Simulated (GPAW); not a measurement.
# Work function of Hf2CCl2 MXene monolayer at several levels

Aim: the work function of both faces of Hf2CCl2 MXene monolayer, and its spread over functionals and bases.

Main program and level: GPAW 26.7.0; GPAW, PAW setups; layer in a repeated cell with vacuum, relaxation of atoms and in-plane cell, in the first sound run; inputs show where later runs differ.

## 1. The starting structure

The cell holds 5 atoms: 2 Cl, 2 Hf and 1 C. Cell: a = 3.289 Å, b = 3.289 Å, c = 20.133 Å, α = 90.0°, β = 90.0°, γ = 120.0°. Vacuum lies along c.

## 2. Relaxing the atoms

Forces are removed first; all later runs use this geometry.

Input file run.py:

```python
import json
import numpy as np
from ase import Atoms
from ase.filters import FrechetCellFilter
from ase.optimize import BFGS
from gpaw import GPAW, PW

slab = Atoms(
    ['Cl', 'Hf', 'C', 'Hf', 'Cl'],
    positions=[
        [-0.00000, 1.89891, 7.00000],
        [1.64450, 0.94945, 8.76867],
        [0.00000, 0.00000, 10.06642],
        [-0.00000, 1.89891, 11.36417],
        [1.64450, 0.94945, 13.13284]],
    cell=[[3.289, 0.0, 0.0], [-1.6445, 2.84836, 0.0], [0.0, 0.0, 20.1328]],
    pbc=[True, True, True])

slab.calc = GPAW(mode=PW(600), xc='PBE', kpts={'size': (12, 12, 1), 'gamma': True},
                 occupations={'name': 'fermi-dirac', 'width': 0.05}, nbands='160%',
                 convergence={'density': 1e-05}, maxiter=200,
                 symmetry={'tolerance': 1e-3}, txt='slab.txt')
result = {}
# The in-plane cell is free; stress needs a cell that repeats along all three vectors
path = []
opt = BFGS(FrechetCellFilter(slab, mask=[1, 1, 0, 0, 0, 1]), maxstep=0.2)
opt.attach(lambda: path.append((slab.get_potential_energy(), slab.positions.tolist(), slab.get_forces().tolist())))
result['relaxed'] = bool(opt.run(fmax=0.02, steps=45))
result['path'] = path
result['cell'] = slab.cell.tolist()
print('in-plane lattice', slab.cell.cellpar().round(4)[[0, 1, 5]])
energy = slab.get_potential_energy()
fermi = slab.calc.get_fermi_level()
v = slab.calc.get_electrostatic_potential().mean((0, 1)) - fermi
n = slab.calc.get_pseudo_density().mean((0, 1))
L = slab.cell[2, 2]
z = np.arange(len(v)) * L / len(v)
low, high = slab.positions[:, 2].min(), slab.positions[:, 2].max()
below, above = np.interp([low - 4.8, high + 4.8], z, v)
slopes = [np.interp(x, z, np.gradient(v, z)) for x in (low - 4.8, high + 4.8)]
eps = np.array([[slab.calc.get_eigenvalues(k, s) for k in range(len(slab.calc.get_ibz_k_points()))]
                for s in range(slab.calc.get_number_of_spins())]) - fermi
top, bottom = eps[eps < 0].max(), eps[eps > 0].min()
dipole = slab.get_dipole_moment()[2]
print(f'energy {energy:.4f} eV, Fermi level {fermi:.4f} eV, dipole {dipole:.5f} e A')
print(f'potential 4.8 A off the faces, from the Fermi level: lower {below:.4f} eV, upper {above:.4f} eV')
print(f'slope of the potential there: lower {slopes[0]:.5f}, upper {slopes[1]:.5f} eV/A')
print(f'nearest levels on the mesh: {top:.4f} and {bottom:.4f} eV')
print('magnetic moment', round(slab.get_magnetic_moment(), 3))
result.update(energy=energy, fermi=fermi, dipole=dipole, below=below, above=above, slopes=slopes, edges=[top, bottom],
              z=z.tolist(), v=v.tolist(), n=n.tolist(), positions=slab.positions.tolist(),
              forces=slab.get_forces(apply_constraint=False).tolist(), moments=slab.get_magnetic_moments().tolist())
json.dump(result, open('result.json', 'w'))
```

The run is started by

```sh
OMP_NUM_THREADS=1 OPENBLAS_NUM_THREADS=1 python run.py
```

Log:

```text
Step          Energy          fmax
BFGS:    0      -34.772404        2.005796
BFGS:    1      -34.882645        1.238795
BFGS:    2      -34.986334        0.649906
BFGS:    3      -35.009228        0.580006
BFGS:    4      -35.048809        0.580957
BFGS:    5      -35.103543        0.471414
BFGS:    6      -35.120538        0.306823
BFGS:    7      -35.125512        0.191525
BFGS:    8      -35.128902        0.206344
BFGS:    9      -35.132413        0.190601
BFGS:   10      -35.133713        0.074907
BFGS:   11      -35.133886        0.008231
in-plane lattice [  3.4089   3.4089 120.    ]
energy -35.1305 eV, Fermi level 1.7040 eV, dipole 0.00053 e A
potential 4.8 A off the faces, from the Fermi level: lower 3.9050 eV, upper 3.9023 eV
slope of the potential there: lower 0.00061, upper 0.00058 eV/A
nearest levels on the mesh: -0.1914 and 0.0462 eV
magnetic moment 0.0
```

Run time: 16 min. Hardware: 1 thread of Arm Neoverse V1, shared host; peak memory 0.72 GiB.

Numbers from this step:

* dipole along the normal: 5.28e-4 e·Å
* levels nearest the Fermi level on the mesh: -0.1914, 0.04618 eV from the Fermi level

The electrostatic potential energy of an electron (without an applied field's), less the Fermi level, planar mean oscillates, so the rows of the table below give means over windows of 1.76 Å about each position, cut where the curve ends. Its maxima inside the range that stand out by 2 % of the span (Å: eV): 7.9: -4.40, 9.6: -8.65, 10.5: -8.65, 12.2: -4.40. Its minima: 7.1: -17.3, 8.9: -20.4, 10.1: -11.5, 11.2: -20.4, 13.0: -17.3.

Electrostatic potential energy of an electron (without an applied field's), less the Fermi level, planar mean against z; means over each step:

z (Å), electrostatic potential energy of an electron (without an applied field's), less the Fermi level, planar mean (eV) and a bar from the least value:
```
     0.88        3.9 ##############################
     2.64        3.9 ##############################
     4.40        3.9 ##############################
     6.16       -1.0 #####################
     7.92      -10.8 ####
     9.68      -12.4 #
    11.44      -12.9 
    13.20       -7.4 ##########
    14.96        3.7 ##############################
    16.72        3.9 ##############################
    18.48        3.9 ##############################
```

The pseudo valence density, planar mean oscillates, so the rows of the table below give means over windows of 1.51 Å about each position, cut where the curve ends. Its maxima inside the range that stand out by 2 % of the span (Å: e/Å³): 7.4: 0.503, 8.9: 1.06, 11.2: 1.06, 12.8: 0.503. Its minima: 8.1: 0.301, 10.1: 0.520, 12.1: 0.301.

The pseudo valence density, planar mean by z; means over each step:

```tsv
z (Å)	pseudo valence density, planar mean (e/Å³)
3.78	9.1e-5
5.29	0.0151
6.80	0.363
8.31	0.585
9.82	0.594
11.33	0.707
12.84	0.422
14.35	0.0767
15.86	4.8e-4
17.37	3.7e-6
```

The relaxation lowered the energy of the cell by 0.364 eV (energies extrapolated to zero smearing; the optimiser's log prints free energies). The largest force left on a free atom is 0.0082 eV/Å.

## 3. Plane waves, PBE

The work function is the vacuum plateau of the electrostatic potential less the Fermi level; a dipole layer lets the two faces have plateaus of their own.

This step: GPAW, PAW setups; slab in vacuum (GPAW 26.7.0).

The cell differs from the one that the last finished run ended in (c 20.133 → 19.919 Å).

run.py: that of step 2 with these lines changed.

```diff
@@ -3,4 +3,2 @@
 from ase import Atoms
-from ase.filters import FrechetCellFilter
-from ase.optimize import BFGS
 from gpaw import GPAW, PW
@@ -10,23 +8,16 @@
     positions=[
-        [-0.00000, 1.89891, 7.00000],
-        [1.64450, 0.94945, 8.76867],
-        [0.00000, 0.00000, 10.06642],
-        [-0.00000, 1.89891, 11.36417],
-        [1.64450, 0.94945, 13.13284]],
-    cell=[[3.289, 0.0, 0.0], [-1.6445, 2.84836, 0.0], [0.0, 0.0, 20.1328]],
-    pbc=[True, True, True])
+        [-0.00000, 1.96813, 7.00000],
+        [1.70444, 0.98406, 8.79013],
+        [0.00000, -0.00000, 9.95976],
+        [-0.00000, 1.96813, 11.12939],
+        [1.70444, 0.98406, 12.91952]],
+    cell=[[3.40889, -0.0, 0.0], [-1.70444, 2.95218, 0.0], [0.0, 0.0, 19.9195]],
+    pbc=[True, True, False])
 
-slab.calc = GPAW(mode=PW(600), xc='PBE', kpts={'size': (12, 12, 1), 'gamma': True},
+slab.calc = GPAW(mode=PW(500), xc='PBE', kpts={'size': (12, 12, 1), 'gamma': True},
                  occupations={'name': 'fermi-dirac', 'width': 0.05}, nbands='160%',
                  convergence={'density': 1e-05}, maxiter=200,
+                 poissonsolver={'dipolelayer': 'xy'},
                  symmetry={'tolerance': 1e-3}, txt='slab.txt')
 result = {}
-# The in-plane cell is free; stress needs a cell that repeats along all three vectors
-path = []
-opt = BFGS(FrechetCellFilter(slab, mask=[1, 1, 0, 0, 0, 1]), maxstep=0.2)
-opt.attach(lambda: path.append((slab.get_potential_energy(), slab.positions.tolist(), slab.get_forces().tolist())))
-result['relaxed'] = bool(opt.run(fmax=0.02, steps=45))
-result['path'] = path
-result['cell'] = slab.cell.tolist()
-print('in-plane lattice', slab.cell.cellpar().round(4)[[0, 1, 5]])
 energy = slab.get_potential_energy()
```

Log:

```text
energy -35.1056 eV, Fermi level 1.7639 eV, dipole 0.00021 e A
potential 4.8 A off the faces, from the Fermi level: lower 3.9070 eV, upper 3.9010 eV
slope of the potential there: lower 0.00003, upper -0.00003 eV/A
nearest levels on the mesh: -0.1914 and 0.0462 eV
magnetic moment 0.0
```

Run time: 88 s. Hardware: 1 thread; peak memory 0.26 GiB.

Numbers from this step:

```
dipole along the normal                    : 2.07e-4 e·Å
levels nearest the Fermi level on the mesh : -0.1914, 0.04616 eV from the Fermi level
upper work function                        : 3.901 eV
lower work function                        : 3.907 eV
```

Electrostatic potential energy of an electron (without an applied field's), less the Fermi level, planar mean against z:

```tsv
z (Å)	electrostatic potential energy of an electron (without an applied field's), less the Fermi level, planar mean (eV)
0.0	3.90
0.5	3.91
1.0	3.91
1.5	3.91
2.0	3.91
2.5	3.91
3.0	3.91
3.5	3.91
4.0	3.91
4.5	3.90
5.0	3.86
5.5	3.64
6.0	2.41
6.5	-4.04
7.0	-17.2
7.5	-6.54
8.0	-6.04
8.5	-16.7
9.0	-18.1
9.5	-8.88
10.0	-11.3
10.5	-9.64
11.0	-19.5
11.5	-14.8
12.0	-5.18
12.5	-8.21
13.0	-16.5
13.5	-2.25
14.0	2.77
14.5	3.70
15.0	3.86
15.5	3.89
16.0	3.90
16.5	3.90
17.0	3.90
17.5	3.90
18.0	3.90
18.5	3.90
19.0	3.90
19.5	3.90
```

The pseudo valence density, planar mean oscillates, so the rows of the table below give means over windows of 1.52 Å about each position, cut where the curve ends. Its maxima inside the range that stand out by 2 % of the span (Å: e/Å³): 7.2: 0.495, 8.7: 1.04, 11.2: 1.04, 12.7: 0.495. Its minima: 8.0: 0.303, 10.1: 0.520, 12.0: 0.303.

The pseudo valence density, planar mean by z; means over each step:

z (Å), pseudo valence density, planar mean (e/Å³) and a bar:
```
     2.28       0.00 
     3.80       0.00 
     5.32       0.03 #
     6.84       0.39 ##################
     8.36       0.63 ############################
     9.88       0.56 #########################
    11.40       0.67 ##############################
    12.92       0.41 ###################
    14.44       0.04 ##
    15.96       0.00 
    17.48       0.00
```

The potential is flat to 2.9e-5 eV/Å where it is read, so the vacuum is wide enough.

## 4. Self-consistent run: xc = "revPBE"

The same geometry under revPBE, to see how far the functional moves the levels against the vacuum.

run.py: that of step 3 with these lines changed.

```diff
@@ -16,3 +16,3 @@
 
-slab.calc = GPAW(mode=PW(500), xc='PBE', kpts={'size': (12, 12, 1), 'gamma': True},
+slab.calc = GPAW(mode=PW(500), xc='revPBE', kpts={'size': (12, 12, 1), 'gamma': True},
                  occupations={'name': 'fermi-dirac', 'width': 0.05}, nbands='160%',
```

Log:

```text
energy -33.4877 eV, Fermi level 1.8736 eV, dipole 0.00021 e A
potential 4.8 A off the faces, from the Fermi level: lower 3.7881 eV, upper 3.7821 eV
slope of the potential there: lower 0.00003, upper -0.00003 eV/A
nearest levels on the mesh: -0.1915 and 0.0475 eV
magnetic moment 0.0
```

The job ended after 88 s (1 thread; peak memory 0.26 GiB).

Numbers from this step:

```
levels nearest the Fermi level on the mesh : -0.1915, 0.04747 eV from the Fermi level
upper work function                        : 3.782 eV
lower work function                        : 3.788 eV
```

The electrostatic potential energy of an electron (without an applied field's), less the Fermi level, planar mean by z:

z (Å), electrostatic potential energy of an electron (without an applied field's), less the Fermi level, planar mean (eV) and a bar from the least value:
```
      0.0        3.8 ##############################
      0.5        3.8 ##############################
      1.0        3.8 ##############################
      1.5        3.8 ##############################
      2.0        3.8 ##############################
      2.5        3.8 ##############################
      3.0        3.8 ##############################
      3.5        3.8 ##############################
      4.0        3.8 ##############################
      4.5        3.8 ##############################
      5.0        3.7 ##############################
      5.5        3.5 ##############################
      6.0        2.3 ############################
      6.5       -4.1 ####################
      7.0      -17.3 ###
      7.5       -6.6 #################
      8.0       -6.2 #################
      8.5      -16.8 ####
      9.0      -18.2 ##
      9.5       -9.0 ##############
     10.0      -11.4 ###########
     10.5       -9.7 #############
     11.0      -19.6 
     11.5      -14.9 ######
     12.0       -5.3 ##################
     12.5       -8.3 ##############
     13.0      -16.6 ####
     13.5       -2.3 ######################
     14.0        2.7 #############################
     14.5        3.6 ##############################
     15.0        3.7 ##############################
     15.5        3.8 ##############################
     16.0        3.8 ##############################
     16.5        3.8 ##############################
     17.0        3.8 ##############################
     17.5        3.8 ##############################
     18.0        3.8 ##############################
     18.5        3.8 ##############################
     19.0        3.8 ##############################
     19.5        3.8 ##############################
```

The pseudo valence density, planar mean oscillates, so the rows of the table below give means over windows of 1.52 Å about each position, cut where the curve ends. Its maxima inside the range that stand out by 2 % of the span (Å: e/Å³): 7.2: 0.495, 8.7: 1.04, 11.2: 1.04, 12.7: 0.495. Its minima: 8.0: 0.302, 10.1: 0.519, 12.0: 0.302.

Table of pseudo valence density, planar mean by z; means over each step:

```tsv
z (Å)	pseudo valence density, planar mean (e/Å³)
2.28	1.3e-6
3.80	1.5e-4
5.32	0.0251
6.84	0.395
8.36	0.634
9.88	0.563
11.40	0.671
12.92	0.415
14.44	0.0427
15.96	2.5e-4
17.48	2.1e-6
```

Force by atom:

```tsv
atom	x (eV/Å)	y (eV/Å)	z (eV/Å)	size
Cl1	0.000	0.000	-0.170	0.170
Hf2	0.000	0.000	-0.029	0.029
C3	0.000	0.000	0.000	0.000
Hf4	0.000	0.000	0.029	0.029
Cl5	0.000	0.000	0.170	0.170
```

The upper face's work function is 3.782 eV, against 3.901 eV in the first plane-wave PBE run at this geometry.

## 5. Self-consistent run: xc = "RPBE"

The same geometry under RPBE, to see how far the functional moves the levels against the vacuum.

run.py: that of step 4 with these lines changed.

```diff
@@ -16,3 +16,3 @@
 
-slab.calc = GPAW(mode=PW(500), xc='revPBE', kpts={'size': (12, 12, 1), 'gamma': True},
+slab.calc = GPAW(mode=PW(500), xc='RPBE', kpts={'size': (12, 12, 1), 'gamma': True},
                  occupations={'name': 'fermi-dirac', 'width': 0.05}, nbands='160%',
```

Log:

```text
energy -33.2199 eV, Fermi level 1.8890 eV, dipole 0.00021 e A
potential 4.8 A off the faces, from the Fermi level: lower 3.7864 eV, upper 3.7804 eV
slope of the potential there: lower 0.00002, upper -0.00002 eV/A
nearest levels on the mesh: -0.1914 and 0.0481 eV
magnetic moment 0.0
```

Run time: 88 s. Hardware: 1 thread; peak memory 0.26 GiB.

Numbers from this step:

- levels nearest the Fermi level on the mesh: -0.1914, 0.04814 eV from the Fermi level
- upper work function: 3.780 eV
- lower work function: 3.786 eV

The upper face's work function is 3.780 eV, against 3.901 eV in the first plane-wave PBE run at this geometry.

## 6. Self-consistent run: xc = "LDA"

The same geometry under LDA, to see how far the functional moves the levels against the vacuum.

run.py: that of step 5 with these lines changed.

```diff
@@ -16,3 +16,3 @@
 
-slab.calc = GPAW(mode=PW(500), xc='RPBE', kpts={'size': (12, 12, 1), 'gamma': True},
+slab.calc = GPAW(mode=PW(500), xc='LDA', kpts={'size': (12, 12, 1), 'gamma': True},
                  occupations={'name': 'fermi-dirac', 'width': 0.05}, nbands='160%',
```

Log:

```text
energy -38.9452 eV, Fermi level 1.4181 eV, dipole 0.00021 e A
potential 4.8 A off the faces, from the Fermi level: lower 4.2323 eV, upper 4.2263 eV
slope of the potential there: lower 0.00003, upper -0.00003 eV/A
nearest levels on the mesh: -0.1943 and 0.0341 eV
magnetic moment 0.0
```

It took 87 s on 1 thread; peak memory 0.26 GiB.

This step gave:

| Quantity | Value |
| --- | --- |
| dipole along the normal | 2.08e-4 e·Å |
| levels nearest the Fermi level on the mesh | -0.1943, 0.03410 eV from the Fermi level |
| upper work function | 4.226 eV |
| lower work function | 4.232 eV |

The upper face's work function is 4.226 eV, against 3.901 eV in the first plane-wave PBE run at this geometry.

## 7. OptPBE vdW: xc = "optPBE-vdW"

The same geometry under optPBE-vdW, to see how far the functional moves the levels against the vacuum (the van der Waals functionals take revPBE setups).

run.py: that of step 6 with these lines changed.

```diff
@@ -16,3 +16,3 @@
 
-slab.calc = GPAW(mode=PW(500), xc='LDA', kpts={'size': (12, 12, 1), 'gamma': True},
+slab.calc = GPAW(mode=PW(500), xc='optPBE-vdW', kpts={'size': (12, 12, 1), 'gamma': True},
                  occupations={'name': 'fermi-dirac', 'width': 0.05}, nbands='160%',
```

Log:

```text
energy -82.1668 eV, Fermi level 1.6291 eV, dipole 0.00021 e A
potential 4.8 A off the faces, from the Fermi level: lower 4.1224 eV, upper 4.1163 eV
slope of the potential there: lower 0.00002, upper -0.00002 eV/A
nearest levels on the mesh: -0.1928 and 0.0360 eV
magnetic moment 0.0
```

The job ended after 1.8 min (1 thread; peak memory 0.44 GiB).

This step gave:

```yaml
dipole_along_the_normal: 2.07e-4 e·Å
levels_nearest_the_fermi_level_on_the_mesh: -0.1928, 0.03604 eV from the Fermi level
upper_work_function: 4.116 eV
lower_work_function: 4.122 eV
```

Table of electrostatic potential energy of an electron (without an applied field's), less the Fermi level, planar mean by z:

```tsv
z (Å)	electrostatic potential energy of an electron (without an applied field's), less the Fermi level, planar mean (eV)
0.0	4.12
0.5	4.12
1.0	4.12
1.5	4.12
2.0	4.12
2.5	4.12
3.0	4.12
3.5	4.12
4.0	4.12
4.5	4.11
5.0	4.06
5.5	3.82
6.0	2.56
6.5	-3.94
7.0	-17.1
7.5	-6.52
8.0	-6.08
8.5	-16.7
9.0	-18.1
9.5	-8.87
10.0	-11.3
10.5	-9.64
11.0	-19.5
11.5	-14.8
12.0	-5.21
12.5	-8.18
13.0	-16.4
13.5	-2.15
14.0	2.92
14.5	3.89
15.0	4.07
15.5	4.11
16.0	4.11
16.5	4.12
17.0	4.12
17.5	4.12
18.0	4.12
18.5	4.12
19.0	4.12
19.5	4.12
```

The upper face's work function is 4.116 eV, against 3.901 eV in the first plane-wave PBE run at this geometry.

## 8. Self-consistent run: xc = "vdW-DF2"

The same geometry under vdW-DF2, to see how far the functional moves the levels against the vacuum (the van der Waals functionals take revPBE setups).

run.py: that of step 7 with these lines changed.

```diff
@@ -16,3 +16,3 @@
 
-slab.calc = GPAW(mode=PW(500), xc='optPBE-vdW', kpts={'size': (12, 12, 1), 'gamma': True},
+slab.calc = GPAW(mode=PW(500), xc='vdW-DF2', kpts={'size': (12, 12, 1), 'gamma': True},
                  occupations={'name': 'fermi-dirac', 'width': 0.05}, nbands='160%',
```

Log:

```text
energy -390.4219 eV, Fermi level 1.5792 eV, dipole 0.00021 e A
potential 4.8 A off the faces, from the Fermi level: lower 4.2799 eV, upper 4.2739 eV
slope of the potential there: lower -0.00079, upper 0.00079 eV/A
nearest levels on the mesh: -0.1977 and 0.0237 eV
magnetic moment 0.0
```

Wall time 2.8 min (1 thread); peak memory 0.44 GiB.

Numbers from this step:

```yaml
levels_nearest_the_fermi_level_on_the_mesh: -0.1977, 0.02365 eV from the Fermi level
upper_work_function: 4.274 eV
lower_work_function: 4.280 eV
```

The electrostatic potential energy of an electron (without an applied field's), less the Fermi level, planar mean oscillates, so the rows of the table below give means over windows of 1.8 Å about each position, cut where the curve ends. Its maxima inside the range that stand out by 2 % of the span (Å: eV): 7.8: -4.58, 9.6: -8.72, 10.3: -8.72, 12.1: -4.58. Its minima: 7.0: -17.3, 8.8: -20.7, 10.0: -11.5, 11.1: -20.7, 12.9: -17.3.

Table of electrostatic potential energy of an electron (without an applied field's), less the Fermi level, planar mean by z; means over each step:

z (Å), electrostatic potential energy of an electron (without an applied field's), less the Fermi level, planar mean (eV) and a bar from the least value:
```
     0.90        4.3 ##############################
     2.70        4.3 ##############################
     4.50        4.2 ##############################
     6.30       -3.7 ###############
     8.10      -11.7 #
     9.90      -11.2 #
    11.70      -12.0 
    13.50       -4.8 #############
    15.30        4.2 ##############################
    17.10        4.3 ##############################
    18.90        4.3 ##############################
```

The upper face's work function is 4.274 eV, against 3.901 eV in the first plane-wave PBE run at this geometry.

(Continued in part 2 of 2.)

[Logs are printed without paths, hosts, clocks, repeated set-up lines and the standing remarks that a program may print on its own settings, such as how far it seeks lower states.]

[Hosts, paths, dates, database ids (printed as entryN), source tags and the programs' standing remarks are cut or masked in the printed files.]
